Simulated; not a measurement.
## YAs (honeycomb monolayer): converging the G0W0 gap

How do accuracy and time trade against each other in G0W0 on YAs (honeycomb monolayer)?

Program: an electronic-structure code. Level of theory: G0W0 on PBE, plane waves, PAW. Results are calculated unless marked as measured.

### 1. Set-up

The cell holds 2 atoms: 1 Y and 1 As. Its edges and angles: a = 4.699 Å, b = 4.699 Å, c = 23.200 Å, α = 90.0°, β = 90.0°, γ = 120.0°. Vacuum lies along c.

Structure file:

```cif
data_structure
_symmetry_space_group_name_H-M 'P 1'
_symmetry_Int_Tables_number 1
_cell_length_a 4.6985
_cell_length_b 4.6985
_cell_length_c 23.2000
_cell_angle_alpha 90.000
_cell_angle_beta 90.000
_cell_angle_gamma 120.000
_cell_volume 443.55
loop_
_atom_site_label
_atom_site_type_symbol
_atom_site_fract_x
_atom_site_fract_y
_atom_site_fract_z
_atom_site_occupancy
Y1 Y 0.33333 0.66667 0.49997 1
As2 As 0.66667 0.33333 0.50003 1
```

The structure was relaxed with PBE. The runs that relaxed it are not among those shown. The default PAW set here is soft_2. Its files were made with PBE. The Coulomb interaction is cut off across the vacuum.

### 2. 96 empty bands, screening to 21 eV

Now the one-shot GW correction: screening in the RPA, then the self-energy of the levels asked for.

File input.yaml:

```yaml
crystal:
  lattice:
    - [4.6985374882, 0.0, 0.0]
    - [-2.3492687441, 4.0690528254, 0.0]
    - [0.0, 0.0, 23.2]
  atoms:
    - { symbol: "Y", position: [0.3333333333, 0.6666666667, 0.4999703186] }
    - { symbol: As, position: [0.6666666667, 0.3333333333, 0.5000296814] }
  periodic: [true, true, false]
kpoints:
  mp_grid: { grid: [6, 6, 1] }
hamiltonian:
  xc: pbe
scf:
  occupations: { method: fixed }
gw:
  n_empty_bands: 96
  ecut_chi: 21.0
  qp_bands: [v2, c2]
  qp_kpoints: band_edges
  screening: { model: contour_deformation }
```

Launch:

```console
dft run input.yaml --threads 8 --pin off --max-ram 13824MiB --backend cpu --events-out ev --progress --plain --runs-dir out
```

Numbers of over 12 decimals in the logs are rounded to 6 here.

Log:

```text
Engine: dft, aarch64-unknown-linux-gnu
Pseudopotentials: kind: paw
Pseudopotential: Y, paw, valence charge 11, recommended cutoff 420 eV (normal), Y.paw
Pseudopotential: As, paw, valence charge 15, recommended cutoff 420 eV (normal), As.paw
Functional definition: PBE
  parameter kappa = 0.804
  parameter beta = 0.066725
  exchange = pbe_x(kappa = kappa, mu = beta*pi^2/3)
  correlation = pbe_c(beta = beta)
Crystal: 2 atoms, lattice volume = 443.551 Å³
Basis set: ecut = 420 eV, 8675 PW (Γ)
Bands: 17, of which v1, the nominal top of the filled ones, is band 13 counted from 1 (12 counted from 0)
Symmetry: 6 space group operations
Space group: P3m1 (ITA 156), of the structure as read, at distance tolerance 7.6e-5 Å
k-points: 7 of 36 (time reversal used)
Non-local potential: Y, projectors of the file, l = 0: 3, l = 1: 2, l = 2: 2, l = 3: 1
Non-local potential: As, projectors of the file, l = 0: 2, l = 1: 2, l = 2: 3, l = 3: 1
PAW form: soft (Blöchl's): semilocal exchange-correlation on the pseudo side does not see the compensation charge
PAW one-centre angular grid: Y, 590 points (default); XC on 64 Gauss nodes
PAW one-centre angular grid: As, 590 points (default); XC on 64 Gauss nodes
Initial density: superposition of atomic densities (neutral atoms: chi_scale 0, normalization atom), corrected by the library's trained network
Initial wavefunctions: pseudopotential atomic-orbital guess
Functional: x = pbe(κ = 0.804, μ = 0.219515), c = pbe(β = 0.066725)
SCF iter   1: F=—  HF=-8705.568870 eV  |F-HF|=—  |Δ(HF+E_count)|=         —  Δρ=1.03e-3  dr2=5.57e-3  ethr=1.77e-3  ⟨swp⟩=6.1  Hψ=597  notcnv=0  defer=12
preconditioner: auto → Resta (q_TF=auto, 1.700 Å⁻¹)  ε∞=1.8  [insulator: Δε(μ)=1.658 eV  Ē_g=5.556 eV  n_scr=42 (ndim 8)  ℏωp=5.0 eV  f_vac=0.786  ε∞_Penn≈1.8  vacuum switching on, ρ_ref=2.2e-3 e/Å³]
SCF iter   2: F=—  HF=-8705.568242 eV  |F-HF|=—  |Δ(HF+E_count)|=   6.29e-4  Δρ=4.67e-4  dr2=1.00e-3  ethr=2.14e-5  ⟨swp⟩=3.9  Hψ=296  notcnv=0  defer=13
SCF iter   3: F=—  HF=-8705.568761 eV  |F-HF|=—  |Δ(HF+E_count)|=   5.19e-4  Δρ=1.08e-4  dr2=9.61e-5  ethr=3.86e-6  ⟨swp⟩=2.9  Hψ=202  notcnv=0  defer=13
SCF iter   4: F=—  HF=-8705.568791 eV  |F-HF|=—  |Δ(HF+E_count)|=   3.01e-5  Δρ=4.17e-5  dr2=1.17e-5  ethr=3.69e-7  ⟨swp⟩=3.1  Hψ=236  notcnv=0  defer=13
SCF iter   5: F=—  HF=-8705.568800 eV  |F-HF|=—  |Δ(HF+E_count)|=   8.31e-6  Δρ=1.07e-5  dr2=1.65e-6  ethr=4.51e-8  ⟨swp⟩=3.3  Hψ=246  notcnv=0  defer=13
SCF iter   6: F=—  HF=-8705.568800 eV  |F-HF|=—  |Δ(HF+E_count)|=   7.82e-7  Δρ=4.30e-6  dr2=4.11e-7  ethr=6.36e-9  ⟨swp⟩=3.1  Hψ=200  notcnv=0  defer=13
SCF iter   7: F=-8705.568800 eV  HF=-8705.568800 eV  |F-HF|=4.54e-8  |Δ(HF+E_count)|=   3.31e-8  Δρ=1.91e-6  dr2=1.52e-8  ethr=3.85e-10  ⟨swp⟩=10.3  Hψ=587  notcnv=0
SCF 1 converged in 7 iterations: F = -8705.568800 eV  dr2 = 1.52e-8
  greatest PAW one-centre occupation: 0.999 electrons in one spin orbital (limit 2), on the As atom at site 1 (counted from 0), in its partial waves of l = 2
NSCF: frozen V_eff on 7 k-points
G₀W₀ screening: q 1/7
[... further progress lines ...]
SCF converged after 7 iterations
Free energy (F): -8705.568800 eV
Harris-Foulkes:  -8705.568800 eV  (|F-HF|=4.54e-8)
Internal energy: -8705.568800 eV  (E = F + TS)
E sigma→0 (E₀):  -8705.568800 eV
Fermi energy:    -4.496765 eV
--- Per-component energies (eV) ---
  E_band       = -689.356725
  E_kinetic    = 407.424233
  E_local      = -19308.703425  (includes V_loc(G=0)·N_el)
  E_nonlocal   = -621.027712
  E_hartree    = 9465.701431
  E_xc         = -251.986396
  E_vxc        = -277.428307  (∫ρ·V_xc dr)
  E_paw        = -4660.451247  (= ΣΔE_a)
  E_vpaw       = 178.969922  (= ΣTr[D̂ρ^β])
  E_aug_tail   = 0.000011  (compensation charges beyond the density's cutoff)
  E_ewald      = 6263.474304
  E_smearing   = -0.000000  (= −TS)
  E_closure    = 0.000000  (closes the sum)
  Σ components = -8705.568800   (vs F -8705.568800, Δ=0.00e0)
--- Band table (eV; the first three rows and the last of 7) ---
  k-point 0: bands = [... 9 lower, -13.3483, -5.5262, -5.5262, -4.7338, -2.8292, -1.5116, -1.5116, -0.5923]
  k-point 1: bands = [... 9 lower, -13.2329, -5.7459, -5.3216, -4.7760, -2.6273, -1.5913 (-1.5913°), -1.3788, -0.1530]
  k-point 2: bands = [... 9 lower, -12.9948, -5.9988, -4.8465, -4.8229, -2.2533, -1.7394, -1.1703, -1.1537]
  k-point 6: bands = [... 9 lower, -12.8096, -5.7139, -4.8648, -4.8379, -2.4703, -2.4082, -1.9626, -0.2699]
  ° read free of the cell's end (the report's vacuum.weakly_bound_levels)
--- G₀W₀: contour deformation, 6 samples at zero and on the imaginary axis and 2 off it, 36 q-points, 96 empty bands' worth ---
  eigenvalues of the whole cell's RPA ε∞ on this k-mesh (on a slab, of 1 + 4πα/V) = 1.1425, 2.1262, 2.1262; static W/v taken at q = 0 is 0.671532
  gw.qp_kpoints: band_edges: 7 of 7 stored k-points solved, in 1 pass; an edge of the gap read off the rows below is read off those points alone
  `?` marks the rows in doubt; gw_qp.tsv's column doubts and the gw_qp event give each row's grounds
    ik  band        ε_KS         Σx   Σc(E_QP)       V_xc       Z   E_QP_lin       E_QP  E_QP is
     0    12     -5.5262   -15.7485     2.0985   -13.3789  0.7073    -5.8004    -5.7973  root
     0    13     -4.7338   -12.1475     1.5512    -9.8815  0.7400    -5.4678    -5.4486  root
     0    14     -2.8292    -3.7531    -3.1370    -7.6422  0.7574    -2.0544    -2.0771  root
     0    15     -1.5116    -7.8356    -4.3502   -13.5703  0.6975     0.0100    -0.1272  root ?
     1    12     -5.3216   -15.7627     2.0169   -13.4802  0.7141    -5.5900    -5.5872  root
     1    13     -4.7760   -12.3942     1.5072   -10.2320  0.7356    -5.4470    -5.4309  root
     1    14     -2.6273    -4.1455    -3.3457    -8.3330  0.7464    -1.7537    -1.7857  root
     1    15     -1.5913    -7.7496    -4.2590   -13.3863  0.7012    -0.0832    -0.2136  root ?
     2    12     -4.8465   -12.8246     1.4337   -10.8405  0.7281    -5.4080    -5.3968  root
     2    13     -4.8229   -15.8548     1.8579   -13.7492  0.7300    -5.0726    -5.0705  root
     2    14     -2.2533    -4.8184    -3.8203    -9.6150  0.7236    -1.2247    -1.2771  root
     2    15     -1.7394    -7.6069    -4.1010   -13.0732  0.7074    -0.2554    -0.3741  root ?
     3    12     -4.8758   -13.0183     1.4009   -11.1148  0.7249    -5.3877    -5.3783  root
     3    13     -4.4968   -16.0100     1.8170   -13.9547  0.7397    -4.7368    -4.7351  root
     3    14     -2.0563    -4.8742    -3.9954    -9.8505  0.7148    -1.0188    -1.0753  root
     3    15     -1.9405    -7.8337    -3.3803   -12.5383  0.7362    -0.5322    -0.6162  root
     4    12     -5.0004   -15.7478     1.9302   -13.5367  0.7253    -5.2841    -5.2813  root
     4    13     -4.8247   -12.7279     1.4531   -10.6989  0.7301    -5.4131    -5.4007  root
     4    14     -2.3495    -4.6559    -3.6876    -9.2901  0.7299    -1.3564    -1.4029  root
     4    15     -1.8499    -7.3301    -3.9213   -12.5747  0.7145    -0.4241    -0.5266  root ?
     5    12     -4.8534   -13.0475     1.4053   -11.1385  0.7258    -5.3664    -5.3571  root
     5    13     -4.6852   -15.5008     1.8964   -13.2432  0.7377    -5.0508    -5.0465  root
     5    14     -2.1453    -6.9134    -3.6015   -11.7703  0.7270    -0.8120    -0.8899  root
     5    15     -2.1170    -7.6156    -3.3292   -12.2294  0.7362    -0.7546    -0.8324  root
     6    12     -4.8648   -14.4041     1.9204   -11.9139  0.7386    -5.4461    -5.4345  root
     6    13     -4.8379   -13.1910     1.3951   -11.3155  0.7253    -5.3267    -5.3183  root
     6    14     -2.4703    -8.8915    -2.9370   -13.2421  0.7446    -0.9792    -1.0566  root
     6    15     -2.4082    -6.6428    -3.4045   -11.2555  0.7351    -1.1363    -1.2000  root
```

Wall time 14 s (8 threads of Arm Neoverse V1, shared host); peak memory 1.7 GiB; 1.7 min of CPU time.

This step gave:

* bands summed: 109
* plane waves in the screening matrix: 95
* q-points in the mesh: 36
* G0W0 gap on the mesh: 2.658 eV
* k of the valence top: 0, -0.5, 0
* k of the conduction bottom: 0, 0, 0
* starting gap on the mesh: 1.668 eV
* Z at the valence top: 0.7397
* Z at the conduction bottom: 0.7574
* least direct G0W0 gap on the computed points: 3.371 eV

The gap on the mesh goes from 1.67 eV to 2.66 eV, a correction of +0.99 eV. Between the two edge states, bare exchange in place of the xc potential would open the gap by 5.94 eV, and correlation takes back 4.95 eV.

### 3. 274 empty bands, screening to 42 eV

Bands and screening cutoff are moved together, since each hides the error of the other.

input.yaml: that of step 2 with these lines changed.

```diff
@@ -16,4 +16,4 @@
 gw:
-  n_empty_bands: 96
-  ecut_chi: 21.0
+  n_empty_bands: 274
+  ecut_chi: 42.0
   qp_bands: [v2, c2]
```

Log:

```text
[...]
Crystal: 2 atoms, lattice volume = 443.551 Å³
Basis set: ecut = 420 eV, 8675 PW (Γ)
Bands: 17, of which v1, the nominal top of the filled ones, is band 13 counted from 1 (12 counted from 0)
Symmetry: 6 space group operations
[...]
k-points: 7 of 36 (time reversal used)
[...]
SCF iter   1: F=—  HF=-8705.568870 eV  |F-HF|=—  |Δ(HF+E_count)|=         —  Δρ=1.03e-3  dr2=5.57e-3  ethr=1.77e-3  ⟨swp⟩=6.1  Hψ=597  notcnv=0  defer=12
[...]
SCF iter   7: F=-8705.568800 eV  HF=-8705.568800 eV  |F-HF|=4.54e-8  |Δ(HF+E_count)|=   3.31e-8  Δρ=1.91e-6  dr2=1.52e-8  ethr=3.85e-10  ⟨swp⟩=10.3  Hψ=587  notcnv=0
SCF 1 converged in 7 iterations: F = -8705.568800 eV  dr2 = 1.52e-8
[...]
NSCF: frozen V_eff on 7 k-points
G₀W₀ screening: q 1/7
[... further progress lines ...]
SCF converged after 7 iterations
Free energy (F): -8705.568800 eV
[...]
Internal energy: -8705.568800 eV  (E = F + TS)
E sigma→0 (E₀):  -8705.568800 eV
Fermi energy:    -4.496765 eV
[...]
--- Band table (eV; the first three rows and the last of 7) ---
  k-point 0: bands = [... 9 lower, -13.3483, -5.5262, -5.5262, -4.7338, -2.8292, -1.5116, -1.5116, -0.5923]
  k-point 1: bands = [... 9 lower, -13.2329, -5.7459, -5.3216, -4.7760, -2.6273, -1.5913 (-1.5913°), -1.3788, -0.1530]
  k-point 2: bands = [... 9 lower, -12.9948, -5.9988, -4.8465, -4.8229, -2.2533, -1.7394, -1.1703, -1.1537]
  k-point 6: bands = [... 9 lower, -12.8096, -5.7139, -4.8648, -4.8379, -2.4703, -2.4082, -1.9626, -0.2699]
  ° read free of the cell's end (the report's vacuum.weakly_bound_levels)
[...]
0    12     -5.5262   -15.7485     1.8104   -13.3789  0.6986    -6.1004    -6.0854  root
     0    13     -4.7338   -12.1475     1.3654    -9.8815  0.7327    -5.6666    -5.6345  root
     0    14     -2.8292    -3.7531    -3.2446    -7.6422  0.7556    -2.1687    -2.1847  root
     0    15     -1.5116    -7.8356    -4.6446   -13.5703  0.6878    -0.3429    -0.4216  root
     1    12     -5.3216   -15.7627     1.7229   -13.4802  0.7053    -5.8948    -5.8811  root
     1    13     -4.7760   -12.3942     1.3085   -10.2320  0.7281    -5.6587    -5.6297  root
     1    14     -2.6273    -4.1455    -3.4728    -8.3330  0.7442    -1.8906    -1.9127  root
     1    15     -1.5913    -7.7496    -4.5498   -13.3863  0.6919    -0.4298    -0.5044  root
[...]
6    12     -4.8648   -14.4041     1.6759   -11.9139  0.7317    -5.7042    -5.6790  root
     6    13     -4.8379   -13.1910     1.1551   -11.3155  0.7169    -5.5782    -5.5584  root
     6    14     -2.4703    -8.8915    -3.2532   -13.2421  0.7361    -1.3314    -1.3728  root
     6    15     -2.4082    -6.6428    -3.6520   -11.2555  0.7285    -1.4101    -1.4475  root
```

It took 60 s on 8 threads; peak memory 4.7 GiB; 7.5 min of CPU time.

Numbers from this step:

- bands summed: 287
- plane waves in the screening matrix: 295
- q-points in the mesh: 36
- G0W0 gap on the mesh: 2.866 eV
- k of the valence top: 0, -0.5, 0
- k of the conduction bottom: 0, 0, 0
- starting gap on the mesh: 1.668 eV
- Z at the valence top: 0.7303
- Z at the conduction bottom: 0.7556
- least direct G0W0 gap on the computed points: 3.450 eV

Against the run with 6×6×1 mesh, 96 empty bands, screening to 21 eV, the gap moves by +0.21 eV.

### 4. 589 empty bands, screening to 70 eV

input.yaml: that of step 3 with these lines changed.

```diff
@@ -15,5 +15,6 @@
   occupations: { method: fixed }
+  convergence: { dr2_threshold: 1.0e-10 }
 gw:
-  n_empty_bands: 274
-  ecut_chi: 42.0
+  n_empty_bands: 589
+  ecut_chi: 70.0
   qp_bands: [v2, c2]
```

Log:

```text
[...]
Crystal: 2 atoms, lattice volume = 443.551 Å³
Basis set: ecut = 420 eV, 8675 PW (Γ)
Bands: 17, of which v1, the nominal top of the filled ones, is band 13 counted from 1 (12 counted from 0)
Symmetry: 6 space group operations
[...]
k-points: 7 of 36 (time reversal used)
[...]
1    15     -1.5915    -7.7497    -4.6958   -13.3863  0.6884    -0.5971    -0.6506  root
[...]
6    12     -4.8650   -14.4041     1.4966   -11.9139  0.7280    -5.8985    -5.8585  root
     6    13     -4.8380   -13.1911     0.9907   -11.3155  0.7137    -5.7543    -5.7229  root
     6    14     -2.4705    -8.8915    -3.4292   -13.2421  0.7325    -1.5213    -1.5490  root
     6    15     -2.4084    -6.6429    -3.7723   -11.2555  0.7260    -1.5402    -1.5680  root
[key lines of the parts left out:]
SCF converged after 9 iterations
Free energy (F): -8705.568800 eV
Fermi energy:    -4.496954 eV
```

Elapsed: 4.4 min, on 8 threads; peak memory 10 GiB; 34 min of CPU time.

This step gave:

| Quantity | Value |
| --- | --- |
| bands summed | 602 |
| plane waves in the screening matrix | 589 |
| G0W0 gap on the mesh | 3.045 eV |
| k of the valence top | 0, -0.5, 0 |
| k of the conduction bottom | 0, 0, 0 |
| starting gap on the mesh | 1.668 eV |
| least direct G0W0 gap on the computed points | 3.531 eV |

Against the run with 6×6×1 mesh, 274 empty bands, screening to 42 eV, the gap moves by +0.18 eV.

(Part 1 of 2 ends here.)

[Paths, hosts, dates, memory and timing lines, banners, echoed tables and standing remarks are left out of the program output.]

[Logs are printed without paths, hosts, clocks, repeated set-up lines and the standing remarks that a program may print on its own settings, such as how far it seeks lower states.]

[Runs of the session that timed out or met a known fault of the program may be left out.]

[Cells called generated may have been cut or substituted from an entry of the Crystallography Open Database or the Materials Project.]

[Hosts, paths, dates, database ids (printed as entryN), source tags and the programs' standing remarks are cut or masked in the printed files.]
